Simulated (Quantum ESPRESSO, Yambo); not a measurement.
# Quasiparticle gap of WS2 (multilayer of trigonal-prismatic sheets) in Yambo, part 3 of 3

Aim: the G0W0 gap of WS2 (multilayer of trigonal-prismatic sheets) on PBE, step by step.

Quantum ESPRESSO 7.5 and Yambo 5.3.0; PBE and many-body steps on it, plane waves. Known limits of the many-body steps: not at the basis limit; no spin-orbit coupling.

So far. Step 3 (Bands along the symmetry lines): The gap is 1.396 eV, as in the run before at this level. Step 4 (Empty states on the mesh, 9×9×1 mesh, 135 bands): On this mesh the gap is 1.492 eV. The earlier step found 1.396 eV, so this mesh misses an edge.

## 6. Screening and self-energy, 9×9×1 mesh, 135 bands, screening to 108.8 eV

Now the one-shot GW correction: screening in the RPA, then the self-energy of the levels asked for.

This step: G0W0 on PBE, plane waves, norm-conserving pseudopotentials.

gw1.in reads:

```
HF_and_locXC
gw0
dyson
ppa
em1d
rim_cut
rim_w
RandQpts= 3000000
RandGvec= 100 RL
CUTGeo= "slab z"
RandGvecW= 9 RL
EXXRLvcs= 62 Ry
VXCRLvcs= 248 Ry
Chimod= "HARTREE"
% BndsRnXp
 1 | 135 |
%
NGsBlkXp= 8 Ry
% LongDrXp
 1 | 1 | 0 |
%
% GbndRnge
 1 | 135 |
%
DysSolver= "n"
ExtendOut
PPAPntXp= 27.21138 eV
% QPkrange
 1 | 1 | 25 | 28 |
 7 | 7 | 25 | 28 |
 12 | 12 | 25 | 28 |
%
```

Command:

```bash
OMP_NUM_THREADS=2 mpirun -n 4 yambo -F gw1.in -J gw1 -C gw1 > gw1.log
```

The program printed:

```text
 Yambo, version 5.3.0

 [02] CORE Variables Setup
 =========================

  [... cell, symmetries and grids as in the set-up ...]

  [02.05] Energies & Occupations
  ==============================

  [X] === General ===
  [X] Electronic Temperature                        :  0.000000  0.000000 [eV K]
  [X] Bosonic    Temperature                        :  0.000000  0.000000 [eV K]
  [X] Finite Temperature mode                       : no
  [X] El. density                                   :  0.22288E+24 [cm-3]
  [X] Fermi Level                                   :  2.360527 [eV]

  [X] === Gaps and Widths ===
  [X] Conduction Band Min                           :  1.491594 [eV]
  [X] Valence Band Max                              :  0.000000 [eV]
  [X] Filled Bands                                  :  26
  [X] Empty Bands                                   :   27  135
  [X] Direct Gap                                    :  1.874238 [eV]
  [X] Direct Gap localized at k                     :  12
  [X] Indirect Gap                                  :  1.491594 [eV]
  [X] Indirect Gap between kpts                     :   1   7
  [X] Last valence band width                       :  1.549294 [eV]
  [X] 1st conduction band width                     :  1.036609 [eV]

 [03] Transferred momenta grid and indexing
 ==========================================

 IBZ Q-points                                      :  12
 BZ  Q-points                                      :   81

 K/Q-points units:
 rlu = crystal or reduced units; cc = cartesian coordinates; iku = interal k-units

 Q [ 1]         [rlu]:  0.000000  0.000000  0.000000
 Q [ 2]         [rlu]: -0.30989E-18  0.11111       0.0000
 Q [ 3]         [rlu]: -0.61978E-18  0.22222       0.0000
 Q [ 4]         [rlu]: -0.92967E-18  0.33333       0.0000
 Q [ 5]         [rlu]: -0.12396E-17  0.44444       0.0000
 Q [ 6]         [rlu]:  0.111111  0.111111  0.000000
 Q [ 7]         [rlu]:  0.111111  0.222222  0.000000
 Q [ 8]         [rlu]:  0.111111  0.333333  0.000000
 Q [ 9]         [rlu]:  0.111111  0.444444  0.000000
 Q [10]         [rlu]:  0.222222  0.222222  0.000000
 Q [11]         [rlu]:  0.222222  0.333333  0.000000
 Q [12]         [rlu]:  0.333333  0.333333  0.000000

 [04] Coloumb potential Random Integration (RIM)
 ===============================================

 Performing RIM of v_slab

  [04.01] RIM initialization
  ==========================

  * Diagonal components only detected *

  8 x (sBL volume)        :  0.015560 [a.u.]
  sBZ random points       :  3000000
  Points outside the sBZ  :  24000829
  RL volume               :  0.157544 [a.u.]
  Integrated volume       :  0.157538 [a.u.]

  [04.02] RIM integrals
  =====================

  Gamma point sphere radius             :  0.031710 [a.u.]
  Points outside the sphere             :  2398884
  [Int_sBZ(q=0) 1/q^2]*(Vol_sBZ)^(-1/3) =:  7.637370
                                 should be <:  7.795600

  Summary of Coulomb integrals for non-metallic bands |Q|[au] RIM/Bare

  Q [1] 0.100000E-4 0.979703 * Q [2] 0.135047 1.092704
  Q [6] 0.233908 1.044800 * Q [3] 0.270094 1.034615
  Q [7] 0.357300 1.020239 * Q [4] 0.405140 1.015706
  Q [10] 0.467816 1.011773 * Q [8] 0.486918 1.010842
  Q [5] 0.540187 1.008769 * Q [11] 0.588655 1.007390
  Q [9] 0.618862 1.006667 * Q [12] 0.701724 1.005184
  Non-periodic chartesian directions : none
  Optical renormalization            :  51.02261 [au]
  Polarizability dimension           : length

 [05] Coloumb potential CutOffslab
 =================================

 Cut directionsZ
 Slab Cutoff:Z
 Symmetry test passed : yes

 [06] Dipoles
 ============

  [06.01] Setup: observables and procedures
  =========================================

  [WARNING] [x,Vnl] slows the Dipoles computation. To neglect it rename the ns.kb_pp file

 [07] Dynamic Dielectric Matrix (PPA)
 ====================================

 [WR./gw1//ndb.pp]---------------------------------------------------------------
  Brillouin Zone Q/K grids (IBZ/BZ)                :   12   81   12   81
  RL vectors                                       :  16585 [WF]
  Coulomb cutoff potential                         : slab z
  Electronic Temperature                           :  0.000000 [K]
  Bosonic    Temperature                           :  0.000000 [K]
  PPA    diel. fun.  energies                      : Perdew, Burke & Ernzerhof(X)+Perdew, Burke & Ernzerhof(C)
  wavefunctions                                    : Perdew, Burke & Ernzerhof(X)+Perdew, Burke & Ernzerhof(C)
  Global Gauge                                     : length
  X matrix size                                    :   617
  X band range                                     :    1  135
  X e/h energy range                               : -1.000000 -1.000000 [eV]
  X Time ordering                                  : R
  X Hxc Kernel                                     : HARTREE
  X Drude frequency                                :  0.000000  0.000000
  X poles                                          :  100.0000 [o/o]
  RL vectors in the sum                            :  16585
  [r,Vnl] included                                 : yes
  Field direction                                  :  0.707107E-5  0.707107E-5   0.00000
  BZ energy Double Grid                            : no
  BZ energy DbGd points                            : 0
  BZ Q point size factor                           : -1.000000
  X Optical Averaged directions                    : none

 [08] Local Exchange-Correlation + Non-Local Fock
 ================================================

 [VXC] Plane waves :  103641
 [EXS] Plane waves :  13071

 QP @ state[ 1 ] K range:  1  1
 QP @ state[ 1 ] b range:  25  28
 QP @ state[ 2 ] K range:   7   7
 QP @ state[ 2 ] b range:  25  28
 QP @ state[ 3 ] K range:  12  12
 QP @ state[ 3 ] b range:  25  28

 [xc] Functional : Perdew, Burke & Ernzerhof(X)+Perdew, Burke & Ernzerhof(C)
 [xc] LIBXC used to calculate xc functional
  PP Number of Atomic Species                      :  2
  NLCC RL compoments                               :  103641
  PP Number of Atomic Species                      :  2
  NLCC RL compoments                               :  103641

 [xc] E_xc :  -24.44515 [Ha]
      E_xc :  -48.89030 [Ry]

  Local XC kind (lXC) : Perdew, Burke & Ernzerhof(X)+Perdew, Burke & Ernzerhof(C)
  Non-Local XC kind (nlXC) : Hartree-Fock

  Corrections @ K [1] :  [eV]
 <25|nlXC|25> = -15.41101 -0.52406E-17 <25|lXC|25> = -14.39957  0.37763E-15
 <26|nlXC|26> = -15.88360 -0.75879E-17 <26|lXC|26> = -15.19587  0.18882E-15
 <27|nlXC|27> = -10.59955 -0.13511E-17 <27|lXC|27> = -15.18507 -0.37763E-15
 <28|nlXC|28> = -10.59955 -0.10336E-17 <28|lXC|28> = -15.18507 -0.94408E-16

  Corrections @ K [7] :  [eV]
 <25|nlXC|25> = -16.42378  0.31659E-17 <25|lXC|25> = -15.06489 -0.94408E-16
 <26|nlXC|26> = -16.43810  0.51031E-17 <26|lXC|26> = -15.12070  0.29503E-16
 <27|nlXC|27> = -10.29551 -0.18850E-18 <27|lXC|27> = -14.43750  0.94408E-16
 <28|nlXC|28> = -10.56138  0.12566E-18 <28|lXC|28> = -14.95311 -0.18882E-15

  Corrections @ K [12] :  [eV]
 <25|nlXC|25> = -15.54161  0.96565E-17 <25|lXC|25> = -15.07956 -0.98754E-33
 <26|nlXC|26> = -15.70573 -0.90490E-17 <26|lXC|26> = -15.30581 -0.47204E-16
 <27|nlXC|27> = -12.10194 -0.24356E-17 <27|lXC|27> = -16.36236  0.94408E-16
 <28|nlXC|28> = -12.10193 -0.24209E-18 <28|lXC|28> = -16.36235  0.18882E-15

  [08.01] Hartree-Fock occupations report
  =======================================

  [Hartree-Fock] === General ===
  [Hartree-Fock] Electronic Temperature             :  0.000000  0.000000 [eV K]
  [Hartree-Fock] Bosonic    Temperature             :  0.000000  0.000000 [eV K]
  [Hartree-Fock] Finite Temperature mode            : no
  [Hartree-Fock] El. density                        :  0.22288E+24 [cm-3]
  [Hartree-Fock] Fermi Level                        :  2.360527 [eV]

  [Hartree-Fock] === Gaps and Widths ===
  [Hartree-Fock] Conduction Band Min                :  1.650244 [eV]
  [Hartree-Fock] Valence Band Max                   : -0.287591 [eV]
  [Hartree-Fock] Filled Bands                       :  26
  [Hartree-Fock] Empty Bands                        :   27  135
  [Hartree-Fock] Direct Gap                         :  2.493613 [eV]
  [Hartree-Fock] Direct Gap localized at k          :  2
  [Hartree-Fock] Indirect Gap                       :  1.937834 [eV]
  [Hartree-Fock] Indirect Gap between kpts          :   2  10
  [Hartree-Fock] Last valence band width            :  2.331510 [eV]
  [Hartree-Fock] 1st conduction band width          :  5.463483 [eV]

 [09] Dyson equation: Newton solver
 ==================================

  [09.01] RIM-W interpolation
  ===========================

  [WARNING] RIM-W works only for 2D semiconductors with slab cutoff
  Found compatible q grid: 2D
  q_min[ 1 ]:  0.11111      0.89025E-12   0.0000     [rlu]
   0.111111  0.055556  0.000000 [iku]
  q_min[ 2 ]:  0.46900E-11  0.11111       0.0000     [rlu]
   0.46900E-11  0.11111       0.0000     [iku]
  G-vectors :   9
  G-vectors loaded:   69
  Number of interpolated frequencies:  2

  Evaluating coefficients q = 0
  Evaluating coefficients q = 0

  [09.02] RIM-W integrals
  =======================

  8 x (sBL volume)        :  0.015560 [a.u.]
  sBZ random points       :  3000000
  Points outside the sBZ  :  24000829
  RL volume               :  0.157544 [a.u.]
  Integrated volume       :  0.157538 [a.u.]

  [09.03] RIM integrals
  =====================

  Comparison between head Wc = W - v averages: < Wc > [au] RIM-W/RIM

   < -Wc [Q = 1] > 0.291454E-1 0.689223E-4 * < -Wc [Q = 2] > 0.003624 0.003498
   < -Wc [Q = 3] > 0.673668E-3 0.663675E-3 * < -Wc [Q = 4] > 0.250564E-3 0.248913E-3
   < -Wc [Q = 5] > 0.121732E-3 0.121237E-3 * < -Wc [Q = 6] > 0.956983E-3 0.938415E-3
   < -Wc [Q = 7] > 0.341019E-3 0.338352E-3 * < -Wc [Q = 8] > 0.158737E-3 0.158074E-3
   < -Wc [Q = 9] > 0.855425E-4 0.852908E-4 * < -Wc [Q = 10] > 0.175754E-3 0.175019E-3
   < -Wc [Q = 11] > 0.978930E-4 0.976294E-4 * < -Wc [Q = 12] > 0.612873E-4 0.611671E-4

  Comparison between head Wc = W - v averages: < Wc > [au] RIM-W/RIM

   < -Wc [G = 1,G`=0] > 0.291454E-1 0.689223E-4 * < -Wc [G = 2,G`=0] >-0.002015 0.000000
   < -Wc [G = 3,G`=0] >-0.002015 0.000000 * < -Wc [G = 4,G`=0] >-0.118988E-3  0.00000
   < -Wc [G = 5,G`=0] >-0.118991E-3  0.00000 * < -Wc [G = 6,G`=0] > 0.189871E-3  0.00000
   < -Wc [G = 7,G`=0] > 0.189876E-3  0.00000 * < -Wc [G = 8,G`=0] > 0.285708E-5  0.00000
   < -Wc [G = 9,G`=0] > 0.285676E-5  0.00000

 [10] G0W0 (W PPA)
 =================

 [  GW  ] Bands range     :    1  135
 [GW/PPA] G damping       :  0.100000 [eV]

 QP @ state[ 1 ] K range:  1  1
 QP @ state[ 1 ] b range:  25  28
 QP @ state[ 2 ] K range:   7   7
 QP @ state[ 2 ] b range:  25  28
 QP @ state[ 3 ] K range:  12  12
 QP @ state[ 3 ] b range:  25  28

  Sc/G bands                                       :    1  135
  Sc/G damping                                     :  0.100000 ev
  Sc bands terminator                              : no
  Sx RL components                                 :  13071

  QP @ state[ 1 ] K range                          :  1  1
  QP @ state[ 1 ] b range                          :  25  28
  QP @ state[ 2 ] K range                          :   7   7
  QP @ state[ 2 ] b range                          :  25  28
  QP @ state[ 3 ] K range                          :  12  12
  QP @ state[ 3 ] b range                          :  25  28
  GF energies kind                                 : Perdew, Burke & Ernzerhof(X)+Perdew, Burke & Ernzerhof(C)
  GF WF`s kind                                     : Perdew, Burke & Ernzerhof(X)+Perdew, Burke & Ernzerhof(C)
  Xs energies kind                                 : Perdew, Burke & Ernzerhof(X)+Perdew, Burke & Ernzerhof(C)
  Xs WF`s kind                                     : Perdew, Burke & Ernzerhof(X)+Perdew, Burke & Ernzerhof(C)

 [14] Game Over & Game summary
```

This step gave:

- G0W0 gap on the points computed: 2.136 eV
- starting gap on the mesh: 1.492 eV
- k of the valence top: 0, 0, 0
- k of the conduction bottom: 0.1111, 0.2222, 0
- least direct G0W0 gap on the computed points: 2.705 eV
- Z at the valence top: 0.7675
- Z at the conduction bottom: 0.7718

The gap on the mesh goes from 1.49 eV to 2.14 eV, a correction of +0.64 eV. The start differs from the 1.40 eV found before because the two sample other k points.

Limits: finite bands, cutoff and mesh; no spin-orbit coupling. v1 is the top filled band, c1 the lowest empty one. The levels before and after the correction (eV, zero at the valence-band top of each column):

```tsv
	conduction bottom	valence top
Kohn-Sham	1.49	0.00
G0W0	2.14	0.00
```

```tsv
	level	energy (eV)
Kohn-Sham	Γ v2	-0.707
Kohn-Sham	Γ v1	0.000
Kohn-Sham	Γ c1-c2	2.528
Kohn-Sham	(0.111 0.222 0) v2	-1.341
Kohn-Sham	(0.111 0.222 0) v1	-1.302
Kohn-Sham	(0.111 0.222 0) c1	1.492
Kohn-Sham	(0.111 0.222 0) c2	1.902
G0W0	Γ v2	-0.800
G0W0	Γ v1	0.000
G0W0	Γ c1-c2	3.266
G0W0	(0.111 0.222 0) v2	-1.384
G0W0	(0.111 0.222 0) v1	-1.325
G0W0	(0.111 0.222 0) c1	2.136
G0W0	(0.111 0.222 0) c2	2.632
```

## 7. Where the time went

Times are wall times on the hardware named with each run, good to a factor of about two.

```tsv
step	time	memory (GiB)
ground state	39 s	1.2
bands along the symmetry lines	14 s	1.0
empty states on the mesh	41 s	1.1
```

## 8. Outcome

| Quantity | Value |
| --- | --- |
| PBE gap | 1.40 eV, indirect |
| G0W0 gap on the mesh | 2.14 eV |
| G0W0 gap over the zone (rigid shift) | 2.04 eV |
| GW settings | 9×9×1 mesh, 135 bands, screening to 108.8 eV, Godby-Needs plasmon pole |
| known limits | not at the basis limit; no spin-orbit coupling |

In words: G0W0 moves the gap on the mesh from 1.49 eV to 2.14 eV (+0.64 eV), with Z of 0.77 and 0.77 at the edges. The mesh misses the band edges by 0.10 eV in all; a rigid shift gives 2.04 eV for the zone. Only 3 of the mesh's irreducible points were corrected, so a valley elsewhere could overtake. The dearest step here is «screening and self-energy». Bands and cutoff are finite, so the gap is not at the basis limit. The miss can reach some tenths of an eV and take either sign; the mesh is an error of its own. In the G0W0 run levels were corrected at 3 k points alone, so a gap called «on the mesh» is the least over those, and an edge elsewhere would be missed. A denser mesh or path gives a starting gap of 1.40 eV: the GW mesh misses a band edge, so its gaps are not the fundamental one. The many-body steps are scalar-relativistic: spin-orbit coupling is not in them.

[Paths, hosts, dates, memory and timing lines, banners, echoed tables and standing remarks are left out of the program output.]

[Logs are printed without paths, hosts, clocks, repeated set-up lines and the standing remarks that a program may print on its own settings, such as how far it seeks lower states.]

[Runs of the session that timed out or met a known fault of the program may be left out.]

[Hosts, paths, dates, database ids (printed as entryN), source tags and the programs' standing remarks are cut or masked in the printed files.]
